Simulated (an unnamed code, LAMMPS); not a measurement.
# A ladder of settings on glassy 60P2O5-40Li2O (mol %) (162 atoms), part 2 of 2

Aim: see how far forces, energy, pressure and gap of glassy 60P2O5-40Li2O (mol %) (162 atoms) move when the settings change, and what each change costs. A setting counts as converged where the r.m.s. difference of forces stays under 1 % of the r.m.s. force.

unnamed code; Kohn-Sham DFT, PBE, PAW (set soft_2), plane waves.

The cell: 36 P, 24 Li and 102 O. The quench rate of 500 K/ps far exceeds what a furnace or splat quench reaches. The network of bonds at the start is that of the classical potential that made the cell. Only the Γ point is sampled, in a cell whose shortest periodic width is 13 Å.

So far. Step 9 (Cutoff 300 eV): Forces differ from the reference by 56 meV/Å r.m.s., 4.7 % of their size, over a tolerance of 1 %; the energy by +303 meV/atom, the pressure by +0.69 GPa and the gap by -0.025 eV. The setting is coarser than the default on purpose. Step 10 (A run with a doubtful setting): The fault in the input: a grid far too coarse (support_functions.spacing = 0.45). The fix is to leave the spacing at the level's default.

**12. The reference in detail**

The comparisons rest on this run, so its electronic structure is set out here.

Neighbours are counted within 2.11 Å (O-P), 2.58 Å (O-Li).

Length of the force by element and coordination:

```
element  coordination  atoms  mean length of the force (eV/Å)  spread   least   most
     Li           all     24                            0.745   0.286  0.0939   1.32
     Li             3     11                            0.668   0.271   0.326   1.24
     Li             4     12                            0.819   0.293  0.0939   1.32
     Li             5      1                            0.713       0   0.713  0.713
      O           all    102                             1.47   0.791   0.183   3.61
      O             1      1                            0.558       0   0.558  0.558
      O             2     73                             1.49   0.845   0.183   3.61
      O             3     23                             1.27   0.500   0.458   2.06
      O             4      5                             2.35   0.242    2.05   2.67
      P           all     36                             3.11    1.01    1.14   4.90
      P             4     30                             3.06   0.975    1.14   4.79
      P             5      6                             3.36    1.12    1.74   4.90
```

Löwdin charges by element and coordination (they lack the spilled electrons, 0.090 e an atom on average):

```
element  coordination  atoms  mean charge (e)  spread   least    most
     Li           all     24            0.772  0.0154   0.742   0.802
     Li             3     11            0.785  0.0109   0.767   0.802
     Li             4     12            0.762  0.0064   0.752   0.770
     Li             5      1            0.742       0   0.742   0.742
      O           all    102           -0.822  0.0873  -0.983  -0.695
      O             1      1           -0.884       0  -0.884  -0.884
      O             2     73           -0.787   0.076  -0.937  -0.695
      O             3     23           -0.903  0.0368  -0.958  -0.815
      O             4      5           -0.945  0.0275  -0.983  -0.900
      P           all     36             2.22  0.0376    2.12    2.28
      P             4     30             2.23  0.0332    2.15    2.28
      P             5      6             2.18  0.0339    2.12    2.23
```

Density of states as counts of states in windows of 1 eV (from the Fermi level), total and the larger projections:

```
from (eV)  to (eV)  total   O p  P p  O s
      -14      -13   14.9   9.0  2.5  1.6
      -13      -12   22.4  14.6  4.7  1.4
      -12      -11   20.0  13.8  4.9  0.6
      -11      -10    8.7   5.9  2.2  0.3
      -10       -9    8.0   5.6  1.2  0.8
       -9       -8   20.3  14.8  2.3  2.2
       -8       -7   63.7  49.0  5.6  6.0
       -7       -6   76.3  62.8  5.3  5.0
       -6       -5   74.4  65.0  3.3  3.1
       -5       -4   80.5  72.7  3.1  1.9
       -4       -3   84.6  78.5  2.6  1.0
       -3       -2   71.6  67.9  1.6  0.4
       -2       -1   41.2  39.6  0.6  0.2
       -1        0    6.3   6.0  0.1  0.0
        0        1    0.9   0.9  0.0  0.0
        1        2    2.9   0.4  0.4  0.7
        2        3    6.8   1.0  1.5  1.4
        3        4   13.2   1.9  2.8  2.4
        4        5   28.8   3.4  6.8  3.9
```

With fixed occupations the program's Fermi level is the highest filled level; weight inside the gap is the broadening of levels at its edges.

Between -26 and -14 eV lie 222 more states.

The stored curve holds about 816 of the 864 electrons; the rest, give or take the few that broadening carries across the Fermi level, lie in deeper levels below its range.

The levels nearest the highest filled one (over half full), pooled over k-points and spins:

```
level less the highest filled one (eV)  occupation
                                 -1.45           2
                                 -1.10           2
                                -0.991           2
                                -0.830           2
                                -0.584           2
                                     0           2
                                  1.41           0
                                  2.03           0
                                  2.57           0
                                  2.74           0
                                  2.91           0
                                  3.22           0
```

ELF in the bc plane at fractional x = 0.327, with atoms of P and Li and O within 0.2 Å of it. It is the smooth field of the valence electrons, not physical close to the nuclei.

Ten even steps from '0' (0.01 × 1e-1) to '9' (8.98 × 1e-1), each cell a mean:
```
751003577632366520000001000000014788
210001233200011001232100000000000112
000000000000000036888741000000000000
310000135653100269868862000000134454
620001478998400268757851000000479998
610112588898610025777520000000489668
314664358876300002344442000000268777
148886003421000002578886310000024664
158886257763100002686588620000001221
114542487588310001698898510000025775
300000488688421000257764100000036887
200000257775356541001100001321135775
110000001223698885001110026887620023
442000000112687885147774248867950034
453001100000267763378688447878843333
221012321000001122488688534665311101
000001221000000011147763221000000000
122100000000000000001100121003553100
345300011100000001000000110027886422
343201466410000289502432100037887301
221002566421232169327987520002455100
731001123324688620058989840000014677
862000245436899961047999730000016888
972003578844789861013566410000027999
```
Columns run along b (12.7 Å), rows up along c (12.7 Å). Atoms in or near the plane, at fractional coordinates: P at (0.91, 0.45), P at (0.19, 0.68), P at (0.95, 0.15), Li at (0.47, 0.16), O at (0.93, 0.76), O at (0.53, 0.82), O at (0.78, 0.42), O at (0.58, 0.63), O at (0.25, 0.58), O at (0.59, 0.37).

Electrostatic potential energy in the bc plane at fractional x = 0.327, with atoms of P and Li and O within 0.2 Å of it. With pseudopotentials it is smooth inside the atoms' cores, unlike the true potential.

Ten even steps from '0' (-43 eV) to '9' (10 eV), each cell a mean:
```
999999987788999999888889999999999999
999999999999999999988999999999999899
999999999999999999888999999999998889
999999999999999998213899999999999999
999999997579999997202799999999998668
999998773149999999756899999999994004
999874112589999998766789999999996226
887551000689999999875579999999998878
998774112589999999950039999999999888
999998751027899999974369999999998888
999999972025678999999999999999987668
999999998653357899999999999998753368
899999999875431269999999999766500016
899999999988741158888788776101300016
899999999999987777762015556212664468
999999999999999887762015567888988899
999999999999999998888788888999999999
999999999999999999999999999999999999
789999999999999887899999999999888766
479999999999999743589999999999875100
278999999999999743589878999999984000
689999987778988888898324899999997423
799999875246745899998657999999999633
899999874347867999988899999999999744
```
Columns run along b (12.7 Å; values clipped at the 3rd and 97th percentile), rows up along c (12.7 Å). Atoms in or near the plane, at fractional coordinates: P at (0.91, 0.45), P at (0.19, 0.68), P at (0.95, 0.15), Li at (0.47, 0.16), O at (0.93, 0.76), O at (0.53, 0.82), O at (0.78, 0.42), O at (0.58, 0.63), O at (0.25, 0.58), O at (0.59, 0.37).

Mean Löwdin charges: Li +0.77, O -0.82, P +2.22 e (they miss 1.7 % of the electrons, so they add up to more than the cell's charge).

**13. Structure statistics**

These statistics describe the geometry on which the runs were made.

Density 2.37 g/cm³, 12.59 Å³ an atom.

Pair distribution functions g(r), in bins of 0.2 Å:

```
r (Å)  total   O-O    O-P  O-Li   P-P  P-Li  Li-Li
 1.40   0.85  0.00   3.04  0.00  0.00  0.00   0.00
 1.60   2.86  0.00  10.23  0.00  0.00  0.00   0.00
 1.80   0.14  0.00   0.52  0.00  0.00  0.00   0.00
 2.00   1.01  0.00   0.00  5.44  0.00  0.00   0.00
 2.20   0.29  0.18   0.00  1.12  0.00  0.00   0.57
 2.40   1.49  3.53   0.04  0.17  0.00  0.00   2.02
 2.60   0.86  2.05   0.00  0.05  0.00  0.00   2.11
 2.80   0.33  0.43   0.06  0.33  0.00  0.47   2.15
 3.00   0.77  0.87   0.19  0.54  2.42  1.94   0.93
 3.20   0.93  0.84   0.32  0.55  3.75  2.88   1.36
 3.40   1.06  1.07   1.04  0.94  0.00  2.54   0.47
 3.60   1.00  0.78   1.38  1.35  0.10  0.44   0.66
 3.80   1.29  0.84   2.10  1.44  0.26  0.97   0.78
 4.00   1.17  0.86   1.77  1.30  0.78  0.65   0.53
 4.20   1.03  0.73   1.35  1.22  1.41  0.79   0.48
 4.40   1.08  0.95   0.87  1.75  0.91  1.12   0.72
 4.60   1.08  1.22   0.89  0.95  1.50  1.15   1.32
 4.80   1.04  1.32   0.83  0.76  1.04  1.23   0.62
 5.00   0.98  1.19   0.82  0.73  1.26  0.98   0.77
 5.20   1.02  1.15   0.73  1.00  1.62  1.21   0.64
 5.40   0.87  0.94   0.83  0.74  0.73  0.97   1.16
 5.60   0.96  0.95   0.96  0.85  1.11  1.31   0.71
 5.80   1.03  0.95   1.12  1.07  0.71  1.06   1.59
 6.00   0.91  0.86   0.90  1.10  0.80  0.81   1.10
 6.20   0.95  0.89   1.15  0.89  0.88  0.80   0.74
```

Bonds by pair of elements; cutoffs follow the first minimum of g(r), held within bounds set by covalent radii, and pairs that aren't listed don't count as bonded:

```
pair A-B  cutoff (Å)  bonds  mean length (Å)  spread (Å)  shortest (Å)  B about A  A about B
     O-P        2.11    150             1.55       0.062          1.46       1.47       4.17
    O-Li        2.58     86             2.06       0.119          1.90      0.843       3.58
```

How many atoms have how many bonded neighbours:

```
element  mean  1   2   3   4  5
     Li  3.58  0   0  11  12  1
      O  2.31  1  73  23   5  0
      P  4.17  0   0   0  30  6
```

Oxygen atoms by the number of network formers (Si, P, Ge, B, Al, As, Ga) bound to them:

```
network formers bound to O  O atoms  per cent
                         0        0         0
                         1       54      52.9
                         2       48      47.1
```

Network units: each former by its oxygen neighbours and how many of them bridge to another former:

```
former  O neighbours  bridging O  atoms
     P             4           1      2
     P             4           2     15
     P             4           3     13
     P             5           4      5
     P             5           5      1
```

Rings of the network by King's shortest-path rule, up to 12 atoms, one path for each pair of neighbours; H, halogens, alkali and alkaline-earth atoms are left out, and the last column divides by all other atoms, bonded or not:

```
ring size (atoms)  rings  per network atom
                8      1             0.007
               10      2             0.014
               12      1             0.007
```

First main peaks of g(r), for some of the pairs, lie near 2.5 Å (O-O), 1.5 Å (O-P), 2.0 Å (O-Li), 3.1 Å (P-P) and 3.1 Å (P-Li). By these cutoffs 50 % of Li atoms have 4, 72 % of O atoms have 2 and 83 % of P atoms have 4 bonded neighbours. 47 % of the oxygens bridge two formers (P) and 53 % are non-bridging. The commonest P unit has 4 oxygens, 2 of them shared with other formers (15 of 36 atoms). Rings of 10 atoms are the most common (50 % of those counted); sizes run from 8 to 12, where the search stops.

The surroundings of P20, which has 5 bonded neighbours where the commonest count for P is 4, nearest first, numbered as they follow in the input and with coordinates relative to it.

```
atom      x      y      z  distance (Å)  bonds  Löwdin charge (e)     Fx     Fy  Fz (eV/Å)
 P20   0.00   0.00   0.00          0.00      5               2.19   2.42  -0.59       3.03
 O85   1.15  -0.25   0.94          1.51      2              -0.90  -0.22  -0.39       0.26
 O76   0.37  -0.24  -1.54          1.60      2              -0.70  -0.67   0.01      -1.74
 O93  -1.36   0.49   0.76          1.63      2              -0.72  -1.03   0.71      -0.62
O137  -0.64  -1.60   0.11          1.73      2              -0.76   1.80  -0.30      -1.16
O156   0.44   1.68  -0.20          1.75      2              -0.78  -1.21  -0.39      -1.35
 P11  -1.88  -2.49   0.40          3.14      4               2.18  -1.21   2.89       2.53
  P2   1.10  -0.62  -2.89          3.15      5               2.23  -0.73   1.32      -0.87
  P8  -2.45   0.98   1.75          3.17      4               2.27   0.56  -0.37       1.54
 P17   1.23   2.99   0.00          3.23      4               2.23  -1.46   0.02       1.79
Li42   1.94  -0.45   2.67          3.33      3               0.79  -0.68   0.38      -0.96
O153   2.52  -0.94  -2.04          3.38      2              -0.72  -0.74  -1.26      -0.26
O113  -2.68  -0.08  -2.24          3.49      2              -0.94   0.56   0.82      -0.33
O115  -2.82  -2.06  -0.79          3.58      2              -0.76  -0.42  -2.27      -0.88
 O71  -2.52  -1.98   1.67          3.62      2              -0.94  -0.08   0.21       0.78
```

The column of bonds counts only the pairs O-P within 2.11 Å, O-Li within 2.58 Å; other neighbours, such as metal atoms beside each other in a compound, aren't counted, and periodic images can show an atom twice.

**14. Summary of results**

```json
{
  "free energy per atom": "-555.9538 eV/atom",
  "pressure": "2.062 GPa",
  "r.m.s. force component": "1.186 eV/Å",
  "gap (highest filled to lowest empty level)": "1.406 eV",
  "wall time of the 8 DFT runs": "19 min"
}
```

Tightening the reference moves its forces by 0.095 % with a cutoff of 500 eV, within the tolerance. No finished run tests a denser k-mesh on its own, so convergence there is open. Of the other numerical variants, support functions medium (0.069 %) stays within 1 % of the reference; cutoff 300 eV (4.7 %) lies over 1 %. Among the changes of functional, dispersion, potentials or spin set against this reference, functional r2SCAN (500 eV) moves the forces most, by 242 meV/Å r.m.s. (20 %). At 162 atoms the run with support functions medium takes roughly 3.4 times the time of plane waves (whose run also made extra analyses, so the like-for-like ratio is larger), in 14 SCF cycles against 10. In energy the support functions at preset levels lie below plane waves at 420 eV. Their grid holds more waves than that cutoff, so part of the difference is likely the reference's own basis error.

Between filled and empty levels lie 1.41 eV (at Γ alone); a semilocal functional tends to put such gaps too low. In a disordered cell it changes from sample to sample, and tail or defect levels can set it. Counting bonds as in the table, 50 % of Li atoms have 4, 72 % of O atoms have 2 and 83 % of P atoms have 4 bonded neighbours. 47 % of the oxygens bridge two formers (P) and 53 % are non-bridging.

**Limits.** The geometry was minimised with a classical potential after classical dynamics and isn't relaxed at this level: its force components are 1.2 eV/Å r.m.s. The pressure of 2.1 GPa belongs to a cell and atoms that aren't relaxed at this level.

Measured cost of this study's runs, whether or not they are used above (Li4P6O17, 162 atoms), on shared hosts:

| program | run | level | k-mesh | cutoff | hardware | wall time |
| --- | --- | --- | --- | --- | --- | --- |
| unnamed code | SCF and DOS | PBE | 1×1×1 | 420 eV | 4 threads of Arm Neoverse V1 | 75 s |
| unnamed code | SCF and DOS | PBE | 1×1×1 | 500 eV | 4 threads of Arm Neoverse V1 | 88 s |
| unnamed code | SCF and DOS | r2SCAN+rVV10 | 1×1×1 | 500 eV | 4 threads of Arm Neoverse V1 | 5.5 min |
| unnamed code | SCF and DOS | r2SCAN | 1×1×1 | 500 eV | 4 threads of Arm Neoverse V1 | 3.3 min |
| unnamed code | SCF and DOS | PBE, medium-accuracy support functions | 1×1×1 | 464 eV | 4 threads of Arm Neoverse V1 | 4.2 min |
| unnamed code | SCF and DOS | PBEsol | 1×1×1 | 420 eV | 4 threads of Arm Neoverse V1 | 72 s |
| unnamed code | SCF and DOS (altered settings) | PBE | 1×1×1 | 300 eV | 4 threads of Arm Neoverse V1 | 48 s |
| unnamed code | SCF (altered settings) | PBE, medium-accuracy support functions | 1×1×1 | 464 eV | 4 threads of Arm Neoverse V1 | 97 s |

[Logs are printed without paths, hosts, clocks, repeated set-up lines and the standing remarks that a program may print on its own settings, such as how far it seeks lower states.]

[Hosts, paths, dates, database ids (printed as entryN), source tags and the programs' standing remarks are cut or masked in the printed files.]
